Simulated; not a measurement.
# Hf(0001) / 6.0 Å vacuum / Sc(0001) under bias

How does Hf(0001) / 6.0 Å vacuum / Sc(0001) conduct as the bias rises, and where does the voltage fall?

Calculated with an electronic-structure code; plane-wave DFT, PBEsol, PAW files; density and current solved under bias between two reservoirs (Landauer), atoms on ideal sites; PAW set soft_1.

## (1) Starting point

The cell holds 19 atoms: 10 Hf and 9 Sc. Its edges and angles: a = 3.197 Å, b = 3.197 Å, c = 65.336 Å, α = 90.0°, β = 90.0°, γ = 120.0°. It derives from Hf and Sc. Regions: left lead, 10 atoms (10 Hf); right lead, 9 atoms (9 Sc). Vacuum lies along c.

## (2) The bias sweep

The density is solved on a 7×7 mesh with one point along the slab's normal, since vacuum closes the cell; the transmission takes a finer 20×20 mesh, because tunnelling weighs small parts of the zone. The current is taken at 300 K, and the energy step of 0.036 eV resolves that Fermi function; the density is filled with the wider smearing of 0.1 eV, which the coarser mesh needs. The outer part of each lead acts as a reservoir. Both signs of the bias are run because the two electrodes differ.

input.yaml reads:

```yaml
crystal:
  lattice:
    - [3.1967, 0.0, 0.0]
    - [-1.59835, 2.7684234083, 0.0]
    - [0.0, 0.0, 65.3358937979]
  atoms:
    - { symbol: Hf, position: [0.3333333333, 0.6666666667, 0.1071386583] }
    - { symbol: Hf, position: [0.6666666667, 0.3333333333, 0.1458447944] }
    - { symbol: Hf, position: [0.3333333333, 0.6666666667, 0.1845509306] }
    - { symbol: Hf, position: [0.6666666667, 0.3333333333, 0.2232570667] }
    - { symbol: Hf, position: [0.3333333333, 0.6666666667, 0.2619632028] }
    - { symbol: Hf, position: [0.6666666667, 0.3333333333, 0.300669339] }
    - { symbol: Hf, position: [0.3333333333, 0.6666666667, 0.3393754751] }
    - { symbol: Hf, position: [0.6666666667, 0.3333333333, 0.3780816113] }
    - { symbol: Hf, position: [0.3333333333, 0.6666666667, 0.4167877474] }
    - { symbol: Hf, position: [0.6666666667, 0.3333333333, 0.4554938835] }
    - { symbol: Sc, position: [0.6666666667, 0.3333333333, 0.5473270192] }
    - { symbol: Sc, position: [0.3333333333, 0.6666666667, 0.5905188095] }
    - { symbol: Sc, position: [0.6666666667, 0.3333333333, 0.6337105998] }
    - { symbol: Sc, position: [0.3333333333, 0.6666666667, 0.6769023901] }
    - { symbol: Sc, position: [0.6666666667, 0.3333333333, 0.7200941805] }
    - { symbol: Sc, position: [0.3333333333, 0.6666666667, 0.7632859708] }
    - { symbol: Sc, position: [0.6666666667, 0.3333333333, 0.8064777611] }
    - { symbol: Sc, position: [0.3333333333, 0.6666666667, 0.8496695514] }
    - { symbol: Sc, position: [0.6666666667, 0.3333333333, 0.8928613417] }
kpoints:
  mp_grid: { grid: [7, 7, 1] }
hamiltonian:
  xc: pbesol
  pseudopotentials: { kind: paw, paw: { folder: soft_1 }, xc_functional: pbe }
scf:
  occupations: { method: fermi_dirac, width: 0.1 }
  max_iter: 80
output:
  current_voltage:
    leads: [[4, 6], [13, 15]]
    bias: [0.3, -0.3, 0.6, -0.6]
    kmesh: [20, 20]
    de: 0.036
    electrode_ends: [9, 10]
  write_potential: true
  write_density: true
  volumetric_format: npy
  elf: true
```

Command:

```
dft run input.yaml --threads 4 --pin off --max-ram 15360MiB --backend cpu --events-out ev --progress --plain --runs-dir out
```

Numbers of over 12 decimals in the logs are rounded to 6 here.

What it wrote:

```text
Engine: dft, aarch64-unknown-linux-gnu
Pseudopotentials: kind: paw
Pseudopotential: Hf, paw, valence charge 26, recommended cutoff 420 eV (normal), soft_1/Hf.paw
Pseudopotential: Sc, paw, valence charge 11, recommended cutoff 420 eV (normal), soft_1/Sc.paw
Functional definition: PBEsol
  exchange = pbesol_x
  correlation = pbesol_c
Crystal: 19 atoms, lattice volume = 578.211 Å³
Basis set: ecut = 420 eV, 11439 PW (Γ)
Bands: 216, of which v1, the nominal top of the filled ones, is band 180 counted from 1 (179 counted from 0)
Symmetry: 6 space group operations
Space group: P3m1 (ITA 156), of the structure as read, at distance tolerance 8.3e-5 Å
k-points: 8 of 49 (time reversal used)
Non-local potential: Hf, projectors of the file, l = 0: 3, l = 1: 2, l = 2: 2, l = 3: 3
Non-local potential: Sc, projectors of the file, l = 0: 3, l = 1: 2, l = 2: 3, l = 3: 1
PAW form: soft (Blöchl's): semilocal exchange-correlation on the pseudo side does not see the compensation charge
PAW frozen core: Hf, regenerated for the run's functional, and the local potential with it (the file was generated under x = pbe(κ = 0.804, μ = 0.219515), c = pbe(β = 0.066725))
PAW frozen core: Sc, regenerated for the run's functional, and the local potential with it (the file was generated under x = pbe(κ = 0.804, μ = 0.219515), c = pbe(β = 0.066725))
PAW one-centre angular grid: Hf, 590 points (default); XC on 64 Gauss nodes
PAW one-centre angular grid: Sc, 590 points (default); XC on 64 Gauss nodes
Initial wavefunctions: pseudopotential atomic-orbital guess
Functional: x = pbesol(κ = 0.804, μ = 0.123457), c = pbesol(β = 0.046)
SCF iter   1: F=—  HF=-174992.524006 eV  |F-HF|=—  |Δ(HF+E_count)|=         —  Δρ=3.46e-2  dr2=2.72e2  ethr=3.10e-3  ⟨swp⟩=5.8  Hψ=5523  notcnv=0
preconditioner: auto → LDOS  [metal: Δε(μ)=0.011 eV  Ē_g=16.666 eV  σ=0.100 eV  W_gap=0.03  n_scr=190 (ndim 8)  ℏωp=27.7 eV  f_vac=0.198  D(μ)=26.59/eV (n_scr^D=280)  β→1.0]
SCF iter   2: F=—  HF=-174991.316225 eV  |F-HF|=—  |Δ(HF+E_count)|=    1.21e0  Δρ=3.42e-2  dr2=5.82e2  ethr=3.10e-3  ⟨swp⟩=6.0  Hψ=4373  notcnv=0
SCF iter   3: F=—  HF=-174986.725138 eV  |F-HF|=—  |Δ(HF+E_count)|=    4.59e0  Δρ=9.52e-3  dr2=1.41e1  ethr=3.10e-3  ⟨swp⟩=5.9  Hψ=4597  notcnv=0
SCF iter   4: F=—  HF=-174986.478433 eV  |F-HF|=—  |Δ(HF+E_count)|=   2.47e-1  Δρ=3.73e-3  dr2=5.20e0  ethr=3.10e-3  ⟨swp⟩=2.8  Hψ=2135  notcnv=0
SCF iter   5: F=—  HF=-174986.473233 eV  |F-HF|=—  |Δ(HF+E_count)|=   5.20e-3  Δρ=2.07e-3  dr2=7.67e-1  ethr=1.45e-3  ⟨swp⟩=2.9  Hψ=2210  notcnv=0
SCF iter   6: F=—  HF=-174986.454249 eV  |F-HF|=—  |Δ(HF+E_count)|=   1.90e-2  Δρ=7.39e-4  dr2=1.55e-1  ethr=2.14e-4  ⟨swp⟩=1.8  Hψ=1736  notcnv=0
SCF iter   7: F=—  HF=-174986.451919 eV  |F-HF|=—  |Δ(HF+E_count)|=   2.33e-3  Δρ=3.10e-4  dr2=1.34e-2  ethr=4.33e-5  ⟨swp⟩=2.0  Hψ=2118  notcnv=0
SCF iter   8: F=—  HF=-174986.451692 eV  |F-HF|=—  |Δ(HF+E_count)|=   2.27e-4  Δρ=1.25e-4  dr2=1.03e-3  ethr=3.73e-6  ⟨swp⟩=1.8  Hψ=2156  notcnv=0
SCF iter   9: F=—  HF=-174986.451648 eV  |F-HF|=—  |Δ(HF+E_count)|=   4.40e-5  Δρ=5.21e-5  dr2=7.44e-4  ethr=2.87e-7  ⟨swp⟩=2.1  Hψ=2465  notcnv=0
SCF iter  10: F=—  HF=-174986.451612 eV  |F-HF|=—  |Δ(HF+E_count)|=   3.58e-5  Δρ=2.43e-5  dr2=1.60e-4  ethr=2.07e-7  ⟨swp⟩=1.1  Hψ=1729  notcnv=0
SCF iter  11: F=—  HF=-174986.451617 eV  |F-HF|=—  |Δ(HF+E_count)|=   4.88e-6  Δρ=9.99e-6  dr2=8.68e-6  ethr=4.46e-8  ⟨swp⟩=1.8  Hψ=2013  notcnv=0
SCF iter  12: F=—  HF=-174986.451303 eV  |F-HF|=—  |Δ(HF+E_count)|=   3.14e-4  Δρ=3.71e-6  dr2=1.01e-6  ethr=2.42e-9  ⟨swp⟩=4.6  Hψ=3482  notcnv=0
SCF iter  13: F=—  HF=-174986.451303 eV  |F-HF|=—  |Δ(HF+E_count)|=   1.11e-7  Δρ=1.57e-6  dr2=1.31e-7  ethr=2.80e-10  ⟨swp⟩=4.6  Hψ=3603  notcnv=0
SCF iter  14: F=-174986.451303 eV  HF=-174986.451303 eV  |F-HF|=3.68e-8  |Δ(HF+E_count)|=   1.60e-8  Δρ=7.78e-7  dr2=4.22e-8  ethr=1.00e-12  ⟨swp⟩=24.1  Hψ=28940  notcnv=9
SCF 1 converged in 14 iterations: F = -174986.451303 eV  dr2 = 4.22e-8
[...]
bias +0 V, iteration  1: dr2 3.39e-1 eV, mean Fermi level 9.5789 eV
bias +0 V, iteration  2: dr2 4.83e-3 eV, mean Fermi level 9.5804 eV
bias +0 V, iteration  3: dr2 1.34e-3 eV, mean Fermi level 9.5804 eV
bias +0 V, iteration  4: dr2 3.27e-4 eV, mean Fermi level 9.5809 eV
bias +0 V, iteration  5: dr2 1.04e-5 eV, mean Fermi level 9.5809 eV
bias +0 V, iteration  6: dr2 2.99e-6 eV, mean Fermi level 9.5811 eV
bias +0 V, iteration  7: dr2 1.35e-7 eV, mean Fermi level 9.5811 eV
bias +0 V, iteration  8: dr2 1.81e-8 eV, mean Fermi level 9.5812 eV
bias +0.3 V, iteration  1: dr2 3.26e2 eV, mean Fermi level 9.6168 eV
bias +0.3 V, iteration  2: dr2 1.28e1 eV, mean Fermi level 9.5980 eV
bias +0.3 V, iteration  3: dr2 1.00e0 eV, mean Fermi level 9.5903 eV
bias +0.3 V, iteration  4: dr2 1.01e-2 eV, mean Fermi level 9.5879 eV
bias +0.3 V, iteration  5: dr2 1.23e-4 eV, mean Fermi level 9.5876 eV
bias +0.3 V, iteration  6: dr2 3.87e-5 eV, mean Fermi level 9.5875 eV
[...]
bias -0.6 V, iteration  6: dr2 1.54e-4 eV, mean Fermi level 9.5835 eV
bias -0.6 V, iteration  7: dr2 3.46e-5 eV, mean Fermi level 9.5836 eV
bias -0.6 V, iteration  8: dr2 3.16e-6 eV, mean Fermi level 9.5836 eV
bias -0.6 V, iteration  9: dr2 3.10e-7 eV, mean Fermi level 9.5836 eV
bias -0.6 V, iteration 10: dr2 5.18e-8 eV, mean Fermi level 9.5836 eV
transmission: 150 of 1496 steps passed
transmission: 302 of 1496 steps passed
[...]
transmission: 1496 of 1496 steps passed
WARN: The input density's exchange-correlation potential varies sharply where the density is thin. Do not read a vacuum level from v_tot or v_xc, or from such a field of the output density. On a cell that repeats whose density bears no net charge and no dipole along the vacuum's axis use v_es (v_loc + v_h of the components); under efield.dipole_correction with no amplitude use v_es + v_field, which holds any external [...]
SCF converged after 14 iterations
Free energy (F): -174986.451303 eV
Harris-Foulkes:  -174986.451303 eV  (|F-HF|=3.68e-8)
Internal energy: -174985.464422 eV  (E = F + TS)
E sigma→0 (E₀):  -174985.957862 eV
Entropy (-TS):   -0.986881 eV (-51.941 meV/atom)
Fermi energy:    9.581985 eV
--- Per-component energies (eV) ---
  E_band       = -3805.195196
  E_kinetic    = 5935.549295
  E_local      = -1440950.223503  (includes V_loc(G=0)·N_el)
  E_nonlocal   = 1946.182129
  E_hartree    = 717447.009816
  E_xc         = -3396.243006
  E_vxc        = -3470.717198  (∫ρ·V_xc dr)
  E_paw        = -84456.765435  (= ΣΔE_a)
  E_vpaw       = -2159.853180  (= ΣTr[D̂ρ^β])
  E_aug_tail   = 0.001306  (compensation charges beyond the density's cutoff)
  E_ewald      = 628475.353187
  E_core_change = 13.671789  (= ΣΔE_core)
  E_smearing   = -0.986881  (= −TS)
  E_closure    = -0.000000  (closes the sum)
  Σ components = -174986.451303   (vs F -174986.451303, Δ=0.00e0)
--- Band table (eV; the first three rows and the last of 8) ---
  k-point 0: bands = [... 176 lower, 10.1578, 10.1916, 10.1990, 10.3706, 10.4582, 10.5262, 10.5437, 10.5437, ... 32 higher]
  k-point 1: bands = [... 176 lower, 9.7728, 9.8324, 9.9121, 9.9926, 10.0214, 10.1292, 10.1797, 10.2832, ... 32 higher]
  k-point 2: bands = [... 176 lower, 9.3931, 9.4682, 9.4852, 9.5919, 9.7549, 9.9157, 9.9517, 10.0078, ... 32 higher]
  k-point 7: bands = [... 176 lower, 9.3157, 9.3346, 9.3981, 9.4413, 9.4482, 9.5068, 9.5379, 9.5913, ... 32 higher]
--- Current–voltage curve ---
  leads      : [4, 6] from 7.00 to 29.76 and [13, 15] from 35.76 to 58.34 Å, reservoirs outside 21.48 and 43.97
  electrodes : end at 29.76 and 35.76 Å
  density    : 377 bands, filled at a thermal energy of 1.000e-1 eV; current at 300 K
  bias (V)   current (A)   every other point   every other energy   edges, levels   drop (V)   electrons moved   misfit (meV)   iterations
        +0      0.0000e0            0.0000e0             0.0000e0        0.0000e0     +0.000            0.00e0          127.1   8
      +0.3     1.7882e-6           1.9134e-6            1.7889e-6       1.2680e-9     +0.258           1.82e-4          101.8   9
      -0.3    -9.1591e-7          -1.0057e-6           -9.1642e-7       2.3520e-8     -0.275          -2.52e-3          138.4   9
      +0.6     4.7565e-6           5.0072e-6            4.7609e-6       1.5496e-8     +0.509           4.84e-5           58.2   10
      -0.6    -2.2047e-6          -2.0770e-6           -2.2096e-6       2.7374e-9     -0.552          -8.13e-3          140.7   10
  At 0 V the conductance is 4.7347e-6 S, 5.3501e13 S/m².
  At 0.3, 0.6 V, more electrons lie in bound states, which couple to no lead and are filled by their side, than have moved since 0 V: before a thin film that holds them the field can be low. See output.current_voltage.electrode_ends.
```

The job ended after 27 min (4 threads of Arm Neoverse V1, shared host; peak memory 5.2 GiB).

In the SCF lines HF is the Harris–Foulkes energy and dr2 the Hartree energy of the density residual, in eV; the loop may stop once dr2 is under the threshold and the program's other checks hold. Hψ counts applications of the Hamiltonian.

Numbers from this step:

```yaml
free_energy: -174986.4513 eV
energy_at_zero_smearing: -174985.9579 eV
fermi_energy: 9.582 eV
conductance_at_0_v: 5.35e13 S/m²
conductance_at_0_v_per_cell: 0.06111 G₀
current_at_0p3_v: 1.79e-6 A
voltage_drop_at_0p3_v: 0.2585 V
current_at_minus_0p3_v: -9.16e-7 A
voltage_drop_at_minus_0p3_v: -0.2751 V
current_at_0p6_v: 4.76e-6 A
voltage_drop_at_0p6_v: 0.5091 V
current_at_minus_0p6_v: -2.20e-6 A
voltage_drop_at_minus_0p6_v: -0.5519 V
cell_area: 8.850 Å²
i_v_at_the_lowest_positive_bias_per_cell: 0.07693 G₀
```

Cell area 8.850 Å². Current through one cell, I against bias:

| bias (V) | current through one cell, I (μA) |
| --- | --- |
| -0.600 | -2.20 |
| -0.300 | -0.916 |
| 0.000 | 0 |
| 0.300 | 1.79 |
| 0.600 | 4.76 |

Curves for up to five of the biases; the window between the two Fermi levels is ±V/2. Transmission per spin, zone mean against energy, zero at the mean Fermi level; read off at these points:

```csv
energy (eV),0 V,0.3 V,-0.3 V,0.6 V,-0.6 V
-0.576,-,-,-,0.100,1.2e-4
-0.504,-,-,-,0.138,3.0e-4
-0.468,-,-,-,0.138,3.6e-4
-0.396,-,0.143,0.00800,0.155,5.5e-4
-0.360,-,0.141,0.00889,0.155,5.7e-4
-0.288,0.0957,0.125,0.0198,0.148,8.0e-4
-0.216,0.0879,0.112,0.0403,0.136,7.9e-4
-0.180,0.0813,0.103,0.0443,0.124,0.00195
-0.108,0.0716,0.0935,0.0488,0.110,0.00375
-0.072,0.0689,0.0864,0.0333,0.105,0.0101
0.000,0.0657,0.0732,0.0310,0.0996,0.0242
0.072,0.0435,0.0702,0.0388,0.0791,0.0455
0.108,0.0394,0.0651,0.0420,0.0769,0.0561
0.180,0.0338,0.0538,0.0571,0.0856,0.0954
0.216,0.0397,0.0423,0.0616,0.0970,0.109
0.288,0.0519,0.0450,0.101,0.0921,0.136
0.360,-,0.0663,0.110,0.0546,0.164
0.396,-,0.0698,0.145,0.0569,0.160
0.468,-,-,-,0.0603,0.169
0.504,-,-,-,0.0613,0.172
0.576,-,-,-,0.115,0.186
```

Open channels of the leads at 0 V, zone mean against energy, zero at the Fermi level:

| energy (eV) | channels left | channels right |
| --- | --- | --- |
| -0.288 | 0.45 | 0.938 |
| -0.252 | 0.57 | 0.983 |
| -0.216 | 0.525 | 1.06 |
| -0.180 | 0.495 | 1.10 |
| -0.144 | 0.585 | 1.17 |
| -0.108 | 0.615 | 1.28 |
| -0.072 | 0.645 | 1.31 |
| -0.036 | 0.645 | 1.31 |
| 0.000 | 0.665 | 1.25 |
| 0.036 | 0.74 | 1.16 |
| 0.072 | 0.77 | 1.16 |
| 0.108 | 0.74 | 1.14 |
| 0.144 | 0.725 | 0.993 |
| 0.180 | 0.843 | 0.662 |
| 0.216 | 0.905 | 0.662 |
| 0.252 | 0.965 | 0.557 |
| 0.288 | 1.11 | 0.557 |

Table of Hartree potential energy less that at 0 V, planar mean by z:

```csv
z (Å),0.3 V (eV),-0.3 V (eV),0.6 V (eV),-0.6 V (eV)
0.0,0.0061,-0.00107,0.0152,0.00125
2.5,0.0876,-0.0842,0.179,-0.165
5.0,0.156,-0.153,0.317,-0.302
7.5,0.157,-0.150,0.318,-0.297
10.0,0.156,-0.151,0.317,-0.298
12.5,0.156,-0.150,0.315,-0.297
15.0,0.153,-0.148,0.309,-0.293
17.5,0.149,-0.145,0.301,-0.284
20.0,0.140,-0.136,0.277,-0.269
22.5,0.129,-0.135,0.253,-0.268
25.0,0.123,-0.131,0.244,-0.258
27.5,0.0879,-0.110,0.164,-0.234
30.0,0.0840,-0.120,0.169,-0.261
32.5,-0.0193,-0.0641,-0.113,-0.184
35.0,-0.0933,0.141,-0.150,0.307
37.5,-0.119,0.127,-0.238,0.265
40.0,-0.128,0.132,-0.256,0.270
42.5,-0.130,0.135,-0.262,0.273
45.0,-0.131,0.141,-0.259,0.282
47.5,-0.136,0.146,-0.270,0.293
50.0,-0.142,0.148,-0.279,0.300
52.5,-0.144,0.149,-0.283,0.302
55.0,-0.144,0.150,-0.283,0.303
57.5,-0.144,0.150,-0.283,0.304
60.0,-0.148,0.155,-0.292,0.312
62.5,-0.0860,0.0931,-0.170,0.190
65.0,-0.00487,0.0101,-0.00688,0.0237
```

ELF in the ca plane at fractional y = 0.333, with atoms of Hf and Sc within 0.2 Å of it. It is the smooth field of the valence electrons, not physical close to the nuclei.

Values, 5 rows by 16 columns, each cell a mean:
```
0.56 0.29 0.32 0.38 0.35 0.57 0.15 0.12 0.08 0.10 0.34 0.46 0.28 0.31 0.32 0.25
0.81 0.39 0.66 0.59 0.54 0.81 0.18 0.09 0.07 0.04 0.46 0.43 0.29 0.65 0.62 0.28
0.57 0.29 0.33 0.39 0.36 0.58 0.15 0.12 0.08 0.10 0.34 0.46 0.28 0.33 0.33 0.25
0.24 0.29 0.25 0.22 0.31 0.24 0.34 0.20 0.09 0.31 0.25 0.22 0.38 0.17 0.17 0.39
0.23 0.29 0.24 0.21 0.31 0.23 0.35 0.20 0.09 0.32 0.25 0.22 0.38 0.16 0.16 0.40
```
Columns run along c (16.0 Å, from fractional 0.38 to 0.62 of the cell), rows up along a (3.2 Å). Atoms in or near the plane, at fractional coordinates: Hf at (0.46, 0.67), Sc at (0.55, 0.67).

Electrostatic potential energy in the ca plane at fractional y = 0.333, with atoms of Hf and Sc within 0.2 Å of it. With pseudopotentials it is smooth inside the atoms' cores, unlike the true potential.

Ten even steps from '0' (-26 eV) to '9' (14 eV), each cell a mean:
```
12578887888752136899999999986423689988888987
10268999998610102789999999874000278999999986
41158999998501311689999999872000168999999985
10268988998620003789999999874000378999899986
23688877788863246899999999987534689988788998
77888755678987778999999999998878899876678999
88998754578998889999999999999888999875568999
67888765678887678999999999998777899886678999
```
Columns run along c (16.0 Å, from fractional 0.38 to 0.62 of the cell; values clipped at the 3rd and 97th percentile), rows up along a (3.2 Å). Atoms in or near the plane, at fractional coordinates: Hf at (0.46, 0.67), Sc at (0.55, 0.67).

Valence density in the ca plane at fractional y = 0.333, with atoms of Hf and Sc within 0.2 Å of it. It is the smooth field of the valence electrons, not physical close to the nuclei.

Ten steps, logarithmic in the rise over the least value, from '0' (0 e/Å³) to '9' (48 e/Å³), each cell a mean:
```
33100000000013321000000000000122100000000000
87310000000137862000000000002455200000000001
98410000000148973000000000002565310000000001
76310000000136752000000000001454200000000001
32100001000012321000000000000121000000000000
00000011100000000000000000000000000001100000
00000012110000000000000000000000000001110000
10000011100001100000000000000000000000100000
```
Columns run along c (16.0 Å, from fractional 0.38 to 0.62 of the cell), rows up along a (3.2 Å). Atoms in or near the plane, at fractional coordinates: Hf at (0.46, 0.67), Sc at (0.55, 0.67).

The biased cycles converged, and the potential of a lead differs from one period to the next by at most 141 meV, more than the few hundredths of an eV wanted.

By hand: at 0.6 V the transmission averages 0.105 per spin between −V/2 and V/2, so I ≈ G0 T V = 7.748×10⁻⁵ S × 0.105 × 0.6 V = 4.9e-6 A, against 4.8e-6 A from the program's sum.

## (3) Differences of the sweep

This step: plane-wave DFT, PBEsol, PAW files; density and current solved under bias between two reservoirs (Landauer), differences of the sweep; PAW set soft_1.

The dI/dV by differences by bias:

| bias (V) | dI/dV by differences (G0 a cell) |
| --- | --- |
| -0.450 | 0.0554 |
| -0.150 | 0.0394 |
| 0.150 | 0.0769 |
| 0.450 | 0.128 |

Rectification, by row:

```csv
|V| (V),I(+V) / |I(-V)|
0.3,1.952
0.6,2.157
```

## (4) Results

* conductance at 0 V: 5.4e13 S/m²
* current density at -0.6 V: -2.49e13 A/m²
* current density at -0.3 V: -1.03e13 A/m²
* current density at 0.3 V: 2.02e13 A/m²
* current density at 0.6 V: 5.37e13 A/m²
* voltage drop at 0.6 V: 0.509 V

The junction passes 5.4e13 A/m² at 0.6 V and has a conductance of 5.4e13 S/m² at 0 V. With 0.061 G0 per surface cell the junction lies between tunnelling and contact. 84.9 % of the bias falls between the cuts in the two leads at 0.6 V, the rest at the reservoirs. From 0.3 to 0.6 V in size, I/V changes by a factor of 1.3 on the positive branch (superlinear) and 1.2 on the negative one (superlinear). The conductance at 0 V is 0.79 times I/V at 0.3 V: the 0 V transmission averaged over ±0.15 eV is 0.058; the step from there to 0.077 is the change of the transmission under bias. At ±0.6 V the current is 2.2 times larger when the lower lead has the higher Fermi level, and the half mesh gives the same sense (2.4). At 0.6 V over twice as many electrons sit in bound states, filled by the side they lie on, as have moved at the junction, so that rule weighs in the charge and the field there. The leads' potential fails to repeat by up to 141 meV, more than the few hundredths of an eV wanted. On every other k-point the current differs by up to 9.8 % (at -0.3 V), a sign, though no proof, that the mesh serves. Spin-orbit coupling is left out, which matters for Hf. Sc(0001) is compressed by 3.4 % in plane to fit Hf(0001), at its own atomic volume.

[Logs are printed without paths, hosts, clocks, repeated set-up lines and the standing remarks that a program may print on its own settings, such as how far it seeks lower states.]

[Hosts, paths, dates, database ids (printed as entryN), source tags and the programs' standing remarks are cut or masked in the printed files.]
